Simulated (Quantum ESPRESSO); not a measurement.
# O on fcc sites of Ni(111): a series in the coverage, part 4 of 11

Wanted: a table for O on fcc sites of Ni(111) against the coverage, and what can be fitted to it.

Quantum ESPRESSO 7.5; plane-wave DFT, PBE, GBRV ultrasoft pseudopotentials.

So far. Step 2 (Relaxing cell and ions of the reference):  The last row is no step: it is a fresh SCF in the final cell with a new plane-wave basis, +0 meV from the row before.

### 5. Relaxation with pw.x, 0 ML

What the set-up leaves free in this member is relaxed.

System of this step: Ni(111), 3 layers, 1 sites a cell. The cell holds 3 atoms: 3 Ni. Its edges and angles: a = 2.487 Å, b = 2.487 Å, c = 18.052 Å, α = 90.0°, β = 90.0°, γ = 60.0°. It derives from Ni. Vacuum lies along c.

The input, m0.relax.in:

```
&control
  prefix = 'm0.relax'
  outdir = './out'
  pseudo_dir = './pseudo'
  nstep = 70
  forc_conv_thr = 0.0015
  calculation = 'relax'
/
&system
  ibrav = 0
  nat = 3
  ntyp = 1
  ecutwfc = 40
  ecutrho = 200
  occupations = 'smearing'
  smearing = 'mv'
  degauss = 0.02
  nspin = 2
  starting_magnetization(1) = 0.12
/
&electrons
  conv_thr = 1e-07
  mixing_beta = 0.3
  electron_maxstep = 120
  mixing_mode = 'local-TF'
/
&ions
/
ATOMIC_SPECIES
  Ni  58.6934  ni_pbe_v1.4.uspp.F.UPF
CELL_PARAMETERS angstrom
  2.48728422466649 0.00000000000000 0.00000000000000
  1.24364211233325 2.15405132499346 0.00000000000000
  0.00000000000000 0.00000000000000 18.05197812365314
ATOMIC_POSITIONS crystal
  Ni  0.333333333300 0.333333333300 0.387499361492
  Ni  0.666666666700 0.666666666700 0.500000000000 0 0 0
  Ni  0.000000000000 0.000000000000 0.612500638508
K_POINTS automatic
  10 10 1 0 0 0
```

Started as:

```sh
$ OMP_NUM_THREADS=1 mpirun -n 16 pw.x -nk 4 -in m0.relax.in > m0.relax.out
```

Log:

```text
[banner, memory and clock lines left out]
Program PWSCF v.7.5 starts

          URL

     Message from routine setup:
     using ibrav=0 with symmetry is DISCOURAGED, use correct ibrav instead

     bravais-lattice index     =            0
     lattice parameter (alat)  =       4.7003  a.u.
     unit-cell volume          =     652.6838 (a.u.)^3
     number of atoms/cell      =            3
     number of atomic types    =            1
     number of electrons       =        54.00
     number of Kohn-Sham states=           32
     kinetic-energy cutoff     =      40.0000  Ry
     charge density cutoff     =     200.0000  Ry
     scf convergence threshold =      1.0E-07
     mixing beta               =       0.3000
     number of iterations used =            8  local-TF  mixing
     energy convergence thresh.=      1.0E-04
     force convergence thresh. =      1.5E-03
     Exchange-correlation=  SLA  PW   PBX  PBC
                           (   1   4   3   4   0   0   0)
     nstep                     =           70

     celldm(1)=   4.700286  celldm(2)=   0.000000  celldm(3)=   0.000000
     celldm(4)=   0.000000  celldm(5)=   0.000000  celldm(6)=   0.000000

     crystal axes: (cart. coord. in units of alat)
               a(1) = (   1.000000   0.000000   0.000000 )
               a(2) = (   0.500000   0.866025   0.000000 )
               a(3) = (   0.000000   0.000000   7.257706 )

     reciprocal axes: (cart. coord. in units 2 pi/alat)
               b(1) = (  1.000000 -0.577350  0.000000 )
               b(2) = (  0.000000  1.154701  0.000000 )
               b(3) = (  0.000000  0.000000  0.137785 )

     PseudoPot. # 1 for Ni read from file:
     ./pseudo/ni_pbe_v1.4.uspp.F.UPF
     Pseudo is Ultrasoft + core correction, Zval = 18.0
     Generated by new atomic code, or converted to UPF format
     Using radial grid of  865 points,  6 beta functions with:
                l(1) =   0
                l(2) =   0
                l(3) =   1
                l(4) =   1
                l(5) =   2
                l(6) =   2
     Q(r) pseudized with 10 coefficients,  rinner =    0.980   0.980   0.980
                                                       0.980   0.980

     atomic species   valence    mass     pseudopotential
     Ni               18.00    58.69340     Ni( 1.00)

     Starting magnetic structure
     atomic species   magnetization
     Ni              0.120

     12 Sym. Ops., with inversion, found ( 6 have fractional translation)

   Cartesian axes

     site n.     atom                  positions (alat units)
         1        Ni     tau(   1) = (   0.5000000   0.2886751   2.8123565  )
         2        Ni     tau(   2) = (   1.0000000   0.5773503   3.6288531  )
         3        Ni     tau(   3) = (   0.0000000   0.0000000   4.4453497  )

     number of k points=    14  Marzari-Vanderbilt smearing, width (Ry)=  0.0200
                       cart. coord. in units 2pi/alat
        k(    1) = (   0.0000000   0.0000000   0.0000000), wk =   0.0100000
        k(    2) = (   0.0000000   0.1154701   0.0000000), wk =   0.0600000
        k(    3) = (   0.0000000   0.2309401   0.0000000), wk =   0.0600000
        k(    4) = (   0.0000000   0.3464102   0.0000000), wk =   0.0600000
        k(    5) = (   0.0000000   0.4618802   0.0000000), wk =   0.0600000
        k(    6) = (   0.0000000  -0.5773503   0.0000000), wk =   0.0300000
        k(    7) = (   0.1000000   0.1732051   0.0000000), wk =   0.0600000
        k(    8) = (   0.1000000   0.2886751   0.0000000), wk =   0.1200000
        k(    9) = (   0.1000000   0.4041452   0.0000000), wk =   0.1200000
        k(   10) = (   0.1000000  -0.6350853   0.0000000), wk =   0.1200000
        k(   11) = (   0.2000000   0.3464102   0.0000000), wk =   0.0600000
        k(   12) = (   0.2000000  -0.6928203   0.0000000), wk =   0.1200000
        k(   13) = (   0.2000000  -0.5773503   0.0000000), wk =   0.0600000
        k(   14) = (   0.3000000  -0.6350853   0.0000000), wk =   0.0600000

     Dense  grid:    31209 G-vectors     FFT dimensions: (  24,  24, 160)

     Smooth grid:    22385 G-vectors     FFT dimensions: (  24,  24, 144)

     Check: negative core charge=   -0.000014
     Generating pointlists ...
     new r_m :   0.4125 (alat units)  1.9389 (a.u.) for type    1

     Initial potential from superposition of free atoms

     starting charge      48.0000, renormalised to      54.0000

     negative rho (up, down):  9.652E-04 7.584E-04
     Starting wfcs are   39 randomized atomic wfcs

     per-process dynamical memory:    15.6 Mb

     Self-consistent Calculation

     iteration #  1     ecut=    40.00 Ry     beta= 0.30
     Davidson diagonalization with overlap
     ethr =  1.00E-02,  avg # of iterations =  9.5

     negative rho (up, down):  8.164E-02 8.906E-02

     total energy              =   -1016.47232611 Ry
     estimated scf accuracy    <     597.00036706 Ry

     total magnetization       =     0.65 Bohr mag/cell
     absolute magnetization    =     0.66 Bohr mag/cell

     iteration #  2     ecut=    40.00 Ry     beta= 0.30
     Davidson diagonalization with overlap
     ethr =  1.00E-02,  avg # of iterations =  8.9

     negative rho (up, down):  5.939E-02 6.451E-02

     total energy              =   -1028.46029896 Ry
     estimated scf accuracy    <      25.39612285 Ry

     total magnetization       =     3.10 Bohr mag/cell
     absolute magnetization    =     3.35 Bohr mag/cell

     iteration #  3     ecut=    40.00 Ry     beta= 0.30
     Davidson diagonalization with overlap
     ethr =  1.00E-02,  avg # of iterations =  3.5

     negative rho (up, down):  1.771E-02 1.942E-02

     total energy              =   -1029.20541666 Ry
     estimated scf accuracy    <       3.48083762 Ry

     total magnetization       =     2.91 Bohr mag/cell
     absolute magnetization    =     3.31 Bohr mag/cell

     iteration #  4     ecut=    40.00 Ry     beta= 0.30
     Davidson diagonalization with overlap
     ethr =  6.45E-03,  avg # of iterations =  3.2

     negative rho (up, down):  6.108E-03 6.832E-03

     total energy              =   -1029.85692494 Ry
     estimated scf accuracy    <       0.59335585 Ry

     total magnetization       =     1.96 Bohr mag/cell
     absolute magnetization    =     2.43 Bohr mag/cell

     iteration #  5     ecut=    40.00 Ry     beta= 0.30
     Davidson diagonalization with overlap
     ethr =  1.10E-03,  avg # of iterations =  1.5

     negative rho (up, down):  6.592E-07 5.778E-07

     total energy              =   -1029.82687656 Ry
[...]
Davidson diagonalization with overlap
     ethr =  1.59E-11,  avg # of iterations =  1.5

     negative rho (up, down):  1.737E-04 2.288E-04

     total energy              =   -1029.73869472 Ry
     estimated scf accuracy    <          1.8E-09 Ry

     total magnetization       =     2.18 Bohr mag/cell
     absolute magnetization    =     2.54 Bohr mag/cell

     iteration # 15     ecut=    40.00 Ry     beta= 0.30
     Davidson diagonalization with overlap
     ethr =  3.40E-12,  avg # of iterations =  2.0

     negative rho (up, down):  1.739E-04 2.291E-04

     Magnetic moment per site  (integrated on atomic sphere of radius R)
     atom   1 (R=0.408)  charge= 16.5780  magn=  0.7609
     atom   2 (R=0.408)  charge= 16.6496  magn=  0.8043
     atom   3 (R=0.408)  charge= 16.5780  magn=  0.7609

     End of self-consistent calculation

 ------ SPIN UP ------------

          k = 0.0000 0.0000 0.0000 (  2829 PWs)   bands (ev):

  -101.1406-100.7918-100.7912 -61.5711 -61.4088 -61.4088 -61.1202 -61.1202
   -61.1198 -61.1198 -61.0996 -61.0839  -5.6402  -3.5500  -2.2300   0.2564
     0.2741   0.2741   0.3063   0.4885   0.4885   0.6737   0.6737   1.3914
     1.3914   1.7248   1.7645   1.7645   2.0518   2.0518   3.1260   7.1867

          k = 0.0000 0.1155 0.0000 (  2802 PWs)   bands (ev):

  -101.1384-100.7897-100.7891 -61.5682 -61.4250 -61.4127 -61.1356 -61.1353
   -61.1241 -61.1235 -61.0969 -61.0830  -5.3008  -3.2357  -1.9764   0.0024
     0.2221   0.2675   0.4004   0.5374   0.5870   0.6296   0.8120   1.1528
     1.3553   1.4108   1.5674   1.7642   2.0549   2.4970   4.0151   7.4959

          k = 0.0000 0.2309 0.0000 (  2784 PWs)   bands (ev):

  -101.1328-100.7841-100.7837 -61.5611 -61.4676 -61.4230 -61.1767 -61.1749
   -61.1342 -61.1334 -61.0904 -61.0811  -4.3424  -2.4235  -1.3773  -0.3415
    -0.1196   0.2397   0.3989   0.6180   0.6332   0.8553   0.8605   1.1043
     1.1889   1.3939   1.6657   1.7447   2.0622   3.4359   5.5763   8.4173

          k = 0.0000 0.3464 0.0000 (  2782 PWs)   bands (ev):

  -101.1258-100.7772-100.7770 -61.5527 -61.5194 -61.4358 -61.2273 -61.2227
   -61.1467 -61.1456 -61.0833 -61.0782  -3.0328  -1.7349  -1.0940  -0.6335
    -0.2786   0.1964   0.5780   0.6225   0.7458   0.8470   1.2663   1.3919
     1.6242   1.7033   1.8012   2.0769   2.0812   4.6502   7.4862   9.9208

          k = 0.0000 0.4619 0.0000 (  2802 PWs)   bands (ev):

  -101.1202-100.7717-100.7716 -61.5611 -61.5465 -61.4462 -61.2682 -61.2607
   -61.1569 -61.1556 -61.0795 -61.0743  -2.0742  -1.6406  -1.2234  -0.9489
    -0.2794   0.2373   0.5300   0.6183   1.1893   1.4332   1.7384   1.8872
     1.9965   2.1395   2.1845   2.2615   3.3063   6.0223   9.4324   9.8243

          k = 0.0000-0.5774 0.0000 (  2800 PWs)   bands (ev):

  -101.1180-100.7696-100.7695 -61.5768 -61.5445 -61.4502 -61.2838 -61.2746
   -61.1608 -61.1593 -61.0786 -61.0724  -1.8455  -1.6675  -1.2520  -1.0989
    -0.3107   0.1942   0.4893   0.7749   1.3697   1.4391   1.9509   2.0012
     2.0525   2.3051   2.3216   3.5903   4.9660   5.3740   8.9157   9.6963

          k = 0.1000 0.1732 0.0000 (  2783 PWs)   bands (ev):

  -101.1345-100.7858-100.7854 -61.5631 -61.4533 -61.4211 -61.1629 -61.1616
   -61.1320 -61.1317 -61.0922 -61.0816  -4.6489  -2.6615  -1.5323  -0.2529
     0.0356   0.1357   0.4668   0.4792   0.6508   0.7336   1.0439   1.0906
     1.1269   1.3920   1.4994   1.8657   1.9875   3.1747   5.1248   8.1116

          k = 0.1000 0.2887 0.0000 (  2784 PWs)   bands (ev):

  -101.1282-100.7796-100.7793 -61.5554 -61.4975 -61.4355 -61.2060 -61.2025
   -61.1461 -61.1454 -61.0853 -61.0794  -3.4826  -1.8419  -0.9882  -0.4701
    -0.3124   0.1724   0.2363   0.3419   0.7039   0.8664   1.0268   1.2911
     1.4719   1.6696   1.8000   1.9379   2.0810   4.2256   6.7862   9.3330

          k = 0.1000 0.4041 0.0000 (  2791 PWs)   bands (ev):

  -101.1219-100.7734-100.7733 -61.5482 -61.5413 -61.4501 -61.2489 -61.2428
   -61.1602 -61.1593 -61.0798 -61.0761  -2.2660  -1.5213  -1.0496  -0.6699
    -0.3096   0.1154   0.4347   0.5609   0.9006   0.9667   1.3456   1.4618
     1.7634   1.9623   2.0250   2.4255   3.0549   5.6877   8.8198  10.8993

          k = 0.1000-0.6351 0.0000 (  2800 PWs)   bands (ev):

  -101.1180-100.7696-100.7695 -61.5681 -61.5441 -61.4592 -61.2751 -61.2671
   -61.1689 -61.1680 -61.0779 -61.0729  -1.7285  -1.5402  -1.1615  -0.9050
    -0.3049   0.2392   0.3050   0.7227   1.1469   1.3877   1.6203   1.8551
     1.8988   2.0207   2.1615   3.7609   4.8332   6.4556   9.2011   9.8566

          k = 0.2000 0.3464 0.0000 (  2795 PWs)   bands (ev):

  -101.1226-100.7741-100.7739 -61.5487 -61.5283 -61.4573 -61.2362 -61.2307
   -61.1668 -61.1661 -61.0794 -61.0774  -2.3194  -1.3844  -0.7182  -0.6474
    -0.1394  -0.0242   0.1288   0.2452   0.7156   0.7215   1.2364   1.3526
     1.6282   1.9581   2.0091   2.5178   3.1097   5.5901   8.5496  10.8425

          k = 0.2000-0.6928 0.0000 (  2788 PWs)   bands (ev):

  -101.1180-100.7696-100.7695 -61.5496 -61.5434 -61.4780 -61.2571 -61.2505
   -61.1867 -61.1857 -61.0761 -61.0742  -1.4653  -1.2733  -0.9105  -0.5826
    -0.2334  -0.1598   0.4384   0.5357   0.7210   0.8427   1.2762   1.4810
     1.6898   1.9813   2.1335   3.8765   5.0041   7.4196  10.1687  10.7262

          k = 0.2000-0.5774 0.0000 (  2778 PWs)   bands (ev):

  -101.1162-100.7678-100.7678 -61.5570 -61.5415 -61.4865 -61.2641 -61.2575
   -61.1947 -61.1939 -61.0756 -61.0724  -1.3036  -1.2366  -0.9480  -0.6320
    -0.2872  -0.0853   0.3757   0.6317   0.8479   1.0520   1.2638   1.6800
     1.8245   1.8952   2.0535   5.6686   6.4216   7.1235   9.3718  10.5236

          k = 0.3000-0.6351 0.0000 (  2769 PWs)   bands (ev):

  -101.1156-100.7672-100.7672 -61.5405 -61.5403 -61.5092 -61.2481 -61.2429
   -61.2172 -61.2141 -61.0738 -61.0731  -1.0138  -0.9698  -0.7593  -0.6654
    -0.4650   0.0498   0.4730   0.5876   0.5993   0.6117   1.3032   1.4314
     1.7583   1.8824   2.0155   6.0902   7.4681   8.9103   9.1639  10.5047

 ------ SPIN DOWN ----------

          k = 0.0000 0.0000 0.0000 (  2829 PWs)   bands (ev):

  -100.0430 -99.7621 -99.7613 -60.5058 -60.3493 -60.3493 -60.1187 -60.1187
   -60.1180 -60.1180 -60.1089 -60.0884  -5.6846  -3.5622  -1.8849   1.0614
     1.0808   1.1142   1.1142   1.3331   1.3331   1.4927   1.4927   2.0503
     2.2239   2.2239   2.5784   2.5784   2.9607   2.9607   3.0912   7.1745

          k = 0.0000 0.1155 0.0000 (  2802 PWs)   bands (ev):

  -100.0408 -99.7599 -99.7592 -60.5026 -60.3666 -60.3535 -60.1348 -60.1344
   -60.1228 -60.1219 -60.1058 -60.0877  -5.3439  -3.2431  -1.6081   0.8353
     0.9710   1.0416   1.2583   1.3490   1.4270   1.4439   1.6394   1.7718
     2.1161   2.1795   2.3030   2.5772   2.9673   3.0768   4.2635   7.4852

          k = 0.0000 0.2309 0.0000 (  2784 PWs)   bands (ev):

  -100.0348 -99.7541 -99.7536 -60.4947 -60.4116 -60.3643 -60.1779 -60.1755
   -60.1333 -60.1322 -60.0985 -60.0864  -4.3742  -2.3885  -0.9203   0.4451
     0.5803   0.9391   1.1401   1.3050   1.5516   1.5937   1.6459   1.8838
     2.0408   2.2256   2.4721   2.5570   2.9813   3.9199   5.8093   8.4091

          k = 0.0000 0.3464 0.0000 (  2782 PWs)   bands (ev):

  -100.0275 -99.7470 -99.7466 -60.4858 -60.4662 -60.3778 -60.2310 -60.2246
   -60.1464 -60.1448 -60.0910 -60.0843  -2.9916  -1.4835  -0.4603   0.0153
     0.3767   0.9112   1.2890   1.3470   1.4207   1.4797   2.0831   2.2770
     2.4965   2.5708   2.6571   2.8195   3.0067   5.0019   7.6683   9.9161

          k = 0.0000 0.4619 0.0000 (  2802 PWs)   bands (ev):

  -100.0216 -99.7412 -99.7410 -60.5101 -60.4798 -60.3888 -60.2739 -60.2628
   -60.1570 -60.1552 -60.0873 -60.0807  -1.7780  -1.1724  -0.5487  -0.3451
     0.2886   0.9815   1.3064   1.3623   1.8244   2.2249   2.5172   2.7448
     2.9305   2.9319   3.0578   3.1273   3.6296   6.2062   9.6480  10.0634

          k = 0.0000-0.5774 0.0000 (  2800 PWs)   bands (ev):

  -100.0193 -99.7390 -99.7389 -60.5265 -60.4781 -60.3929 -60.2902 -60.2765
   -60.1611 -60.1591 -60.0866 -60.0788  -1.3721  -1.1355  -0.5690  -0.5546
[key lines of the parts left out:]
the Fermi energy is     2.8110 ev
convergence has been achieved in  15 iterations
```

Run time: 37 s. Hardware: 16 MPI ranks of Arm Neoverse V2, shared host; peak memory 0.89 GiB.

Relaxation path:

| step | energy less that of the first step (eV) | largest force (eV/Å) |
| --- | --- | --- |
| 1 | 0.0000 | 0.2431 |
| 2 | -0.0019 | 0.1655 |
| 3 | -0.0036 | 0.1432 |
| 4 | -0.0056 | 0.0937 |
| 5 | -0.0070 | 0.0173 |
| 6 | -0.0070 | 0.0002 |

The atoms that moved most (Å):

| atom | dx | dy | dz | length |
| --- | --- | --- | --- | --- |
| Ni1 | 0.000 | 0.000 | 0.034 | 0.034 |
| Ni3 | 0.000 | 0.000 | -0.034 | 0.034 |

Final coordinates:

```xyz
3
Lattice="2.4873 0.0000 0.0000 1.2436 2.1541 0.0000 0.0000 0.0000 18.0520" Properties=species:S:1:pos:R:3
Ni    1.2436    0.7180    7.0291
Ni    2.4873    1.4360    9.0260
Ni    0.0000    0.0000   11.0229
```

The relaxation lowers the energy by 2 meV an atom. On the free atoms the largest force ends at 0.000 eV/Å.

Numbers from this step:

| Property | Result |
| --- | --- |
| free energy | -14010.3087 eV |
| Fermi energy | 2.812 eV |
| magnetization | 2.18 μB |
| absolute magnetization | 2.54 μB |
| site moments | 0.7609, 0.8043, 0.7609 μB |

(Part 4 of 11 ends here.)

[Logs are printed without paths, hosts, clocks, repeated set-up lines and the standing remarks that a program may print on its own settings, such as how far it seeks lower states.]

[Hosts, paths, dates, database ids (printed as entryN), source tags and the programs' standing remarks are cut or masked in the printed files.]

[Maps of the electrostatic potential energy from the unnamed code leave out the sawtooth potential of an applied field or a dipole correction, so their vacuum need not be flat; planar profiles and work functions include it.]
